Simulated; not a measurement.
# ReTe2 (1T sheet): how robust is the cRPA U?, part 2 of 2

Wanted: the sensitivity and cost of U and J for ReTe2 (1T sheet).

Constrained RPA on PBEsol, plane waves, PAW.

So far. Step 3 (Changed: 3×3×1 mesh): On the Re t2g shell, screening brings the on-site interaction from 12.5 eV down to U = 3.62 eV. Step 4 (Changed: accuracy high): On the Re t2g shell, screening brings the on-site interaction from 12.3 eV down to U = 3.46 eV.

**6. Changed: one k-point**

File input.yaml:

```yaml
crystal:
  lattice:
    - [0.0, 2.65677223, 2.65677223]
    - [2.65677223, -2.65677223, 0.0]
    - [17.60259385, 17.60259385, -17.60259385]
  atoms:
    - { symbol: Re, position: [0.0, 0.0, 0.3172382753] }
    - { symbol: Te, position: [0.3333333333, 0.6666666667, 0.3684277602] }
    - { symbol: Te, position: [0.6666666667, 0.3333333333, 0.2660487904] }
  periodic: [true, true, false]
kpoints:
  mp_grid: { grid: [6, 6, 1] }
hamiltonian:
  xc: pbesol
scf:
  occupations: { method: gaussian, width: 0.08 }
  n_extra_bands: 19
  max_iter: 150
  lower_state_search: "off"
output:
  crpa:
    kmesh: [1, 1, 1]
    target_bands: [v8, c1]
    projections:
      - { species: Re, l: d, shell: 5, orbitals: [dxz, dyz, dxy] }
      - { species: Te, l: p, shell: 5 }
```

Run with:

```
dft run input.yaml --threads 4 --pin off --max-ram 14745MiB --backend cpu --events-out ev --progress --plain --runs-dir out
```

Numbers of over 12 decimals in the logs are rounded to 6 here.

The program printed:

```text
[...]
Crystal: 3 atoms, lattice volume = 372.740 Å³
Basis set: ecut = 420 eV, 7349 PW (Γ)
Bands: 43, of which v1, the nominal top of the filled ones, is band 24 counted from 1 (23 counted from 0)
Symmetry: 12 space group operations
[...]
k-points: 7 of 36
[...]
screened: U = 3.5081 eV, U' = 2.6833 eV, J = 0.2804 eV
      screened, to within: U = 3.3e-2 eV, U' = 3.3e-2 eV, J = 3.8e-3 eV
      bare: V = 11.2895 eV, V' = 9.9923 eV, J = 0.4988 eV
    Site 2, 5P, 3 of 3 p orbitals (Wannier functions 7, 8, 9; wannier90's mr 1, 2, 3):
      screened: U = 3.5081 eV, U' = 2.6833 eV, J = 0.2804 eV
      screened, to within: U = 3.3e-2 eV, U' = 3.3e-2 eV, J = 3.8e-3 eV
      bare: V = 11.2895 eV, V' = 9.9923 eV, J = 0.4988 eV
[...]
[key lines of the parts left out:]
SCF converged after 7 iterations
Free energy (F): -24539.091643 eV
Fermi energy:    -4.159200 eV
```

The job ended after 71 s (4 threads of Arm Neoverse V1, shared host; peak memory 2.1 GiB; 4.4 min of CPU time).

The run ended normally, though the input holds a fault or crude settings.

The fault put into this input: one k-point. It printed U = 3.73 eV, which is no property of the model meant.

**7. Changed: PBE**

This step: constrained RPA on PBE, plane waves, PAW.

Changes to input.yaml since step 6:

```diff
@@ -13,3 +13,3 @@
 hamiltonian:
-  xc: pbesol
+  xc: pbe
 scf:
@@ -21,3 +21,3 @@
   crpa:
-    kmesh: [1, 1, 1]
+    kmesh: [6, 6, 1]
     target_bands: [v8, c1]
```

The program printed:

```text
[...]
Crystal: 3 atoms, lattice volume = 372.740 Å³
Basis set: ecut = 420 eV, 7349 PW (Γ)
Bands: 43, of which v1, the nominal top of the filled ones, is band 24 counted from 1 (23 counted from 0)
Symmetry: 12 space group operations
[...]
k-points: 7 of 36
[...]
screened: U = 3.4533 eV, U' = 2.6463 eV, J = 0.2518 eV
      screened, to within: U = 8.8e-3 eV, U' = 8.8e-3 eV, J = 8.6e-4 eV
      bare: V = 9.4629 eV, V' = 7.8582 eV, J = 0.4440 eV
    Site 2, 5P, 3 of 3 p orbitals (Wannier functions 7, 8, 9; wannier90's mr 1, 2, 3):
      screened: U = 3.4533 eV, U' = 2.6463 eV, J = 0.2518 eV
      screened, to within: U = 8.8e-3 eV, U' = 8.8e-3 eV, J = 8.6e-4 eV
      bare: V = 9.4629 eV, V' = 7.8582 eV, J = 0.4440 eV
[...]
[key lines of the parts left out:]
SCF converged after 7 iterations
Free energy (F): -24826.919209 eV
Fermi energy:    -4.096128 eV
```

The job ended after 13 min (4 threads; peak memory 2.2 GiB).

This step gave:

| Property | Result |
| --- | --- |
| U | 3.483 eV |
| U prime (inter-orbital) | 2.752 eV |
| J | 0.3471 eV |
| bare V | 12.36 eV |
| bare J | 0.4936 eV |
| stated bound on U | 0.007401 eV |
| U over bare V | 0.2818 |
| electrons in the window | 15.00 |
| head of the constrained inverse dielectric matrix | 0.6175 |
| least eigenvalue of the projection's overlap | 0.3020 |
| target functions | 9 |
| bands in the sums | 50 |
| width of the target bands | 7.084 eV |
| weight of the projected orbitals in the window | 0.9352 |

On the Re t2g shell, screening brings the on-site interaction from 12.4 eV down to U = 3.48 eV.

**8. Changed: strain +3%**

This step: constrained RPA on PBEsol, plane waves, PAW.

The cell differs from the one that the last finished run ended in (a 3.757 → 3.870 Å, b 3.757 → 3.870 Å).

Changes to input.yaml since step 7:

```diff
@@ -2,4 +2,4 @@
   lattice:
-    - [0.0, 2.65677223, 2.65677223]
-    - [2.65677223, -2.65677223, 0.0]
+    - [0.0, 2.7364753969, 2.7364753969]
+    - [2.7364753969, -2.7364753969, 0.0]
     - [17.60259385, 17.60259385, -17.60259385]
@@ -13,3 +13,3 @@
 hamiltonian:
-  xc: pbe
+  xc: pbesol
 scf:
@@ -26 +26,8 @@
       - { species: Te, l: p, shell: 5 }
+  local_orbitals:
+    kmesh: [12, 12, 1]
+    orbitals:
+      - { species: Re, l: d, shell: 5, orbitals: [dxz, dyz, dxy] }
+      - { species: Te, l: p, shell: 5 }
+    window: { bands: [v8, c1] }
+    seedname: lo
```

The program printed:

```text
[...]
Crystal: 3 atoms, lattice volume = 395.440 Å³
Basis set: ecut = 420 eV, 7781 PW (Γ)
Bands: 43, of which v1, the nominal top of the filled ones, is band 24 counted from 1 (23 counted from 0)
Symmetry: 12 space group operations
[...]
k-points: 7 of 36
[...]
screened: U = 3.4203 eV, U' = 2.6106 eV, J = 0.2463 eV
      screened, to within: U = 8.6e-3 eV, U' = 8.6e-3 eV, J = 8.4e-4 eV
      bare: V = 9.4095 eV, V' = 7.7832 eV, J = 0.4335 eV
    Site 2, 5P, 3 of 3 p orbitals (Wannier functions 7, 8, 9; wannier90's mr 1, 2, 3):
      screened: U = 3.4203 eV, U' = 2.6106 eV, J = 0.2463 eV
      screened, to within: U = 8.6e-3 eV, U' = 8.6e-3 eV, J = 8.4e-4 eV
      bare: V = 9.4095 eV, V' = 7.7832 eV, J = 0.4335 eV
[...]
[key lines of the parts left out:]
SCF converged after 7 iterations
Free energy (F): -24538.996169 eV
Fermi energy:    -4.391027 eV
```

Wall time 13 min (4 threads); peak memory 2.3 GiB.

Numbers from this step:

* U: 3.442 eV
* U prime (inter-orbital): 2.710 eV
* J: 0.3477 eV
* bare V: 12.36 eV
* bare J: 0.4944 eV
* stated bound on U: 0.007360 eV
* U over bare V: 0.2784
* electrons in the window: 15.00
* head of the constrained inverse dielectric matrix: 0.6164
* least eigenvalue of the projection's overlap: 0.3168
* target functions: 9
* bands in the sums: 50
* r.m.s. miss of the model bands: 0.001143 eV
* width of the target bands: 6.614 eV
* weight of the projected orbitals in the window: 0.9362

On the Re t2g shell, screening brings the on-site interaction from 12.4 eV down to U = 3.44 eV.

**9. Side by side**

Times are wall times on 4 threads of Arm Neoverse V1, shared host, good to a factor of about two.

```tsv
run	bare V (eV)	U (eV)	J (eV)	bound on U (eV)	width (eV)	time
target window	12.34	3.462	0.346	0.0073	7.10	13 min
3×3×1 mesh	12.51	3.618	0.355	0.0091	7.10	1.7 min
accuracy high	12.34	3.463	0.346	0.0006	7.10	22 min
PBE	12.36	3.483	0.347	0.0074	7.08	13 min
strain +3%	12.36	3.442	0.348	0.0074	6.61	13 min
```

**10. What came out**

```
target window : U 3.46 eV, J 0.35 eV
3×3×1 mesh    : U 3.62 eV, J 0.35 eV
accuracy high : U 3.46 eV, J 0.35 eV
PBE           : U 3.48 eV, J 0.35 eV
strain +3%    : U 3.44 eV, J 0.35 eV
```

**Reading.** 3×3×1 mesh moves U by +0.16 eV at 0.14 times the time. Accuracy high moves U by +0.0004 eV (within the solver's bounds, for the mean over orbitals). PBE moves U by +0.02 eV. Strain +3% moves U by −0.02 eV. The printed bound covers the solver alone, not the mesh, and no denser mesh than the base was run. The parent state is non-magnetic and the interaction static (zero frequency); U depends on the window and the orbitals, so it belongs to this model alone. Spin-orbit coupling, which is strong for atoms this heavy, is left out. A window that holds the anion p bands defines a model with explicit ligands; its U belongs to that model and is not the U of DFT+U.

[Paths, hosts, dates, memory and timing lines, banners, echoed tables and standing remarks are left out of the program output.]

[Logs are printed without paths, hosts, clocks, repeated set-up lines and the standing remarks that a program may print on its own settings, such as how far it seeks lower states.]

[Runs of the session that timed out or met a known fault of the program may be left out.]

[Hosts, paths, dates, database ids (printed as entryN), source tags and the programs' standing remarks are cut or masked in the printed files.]
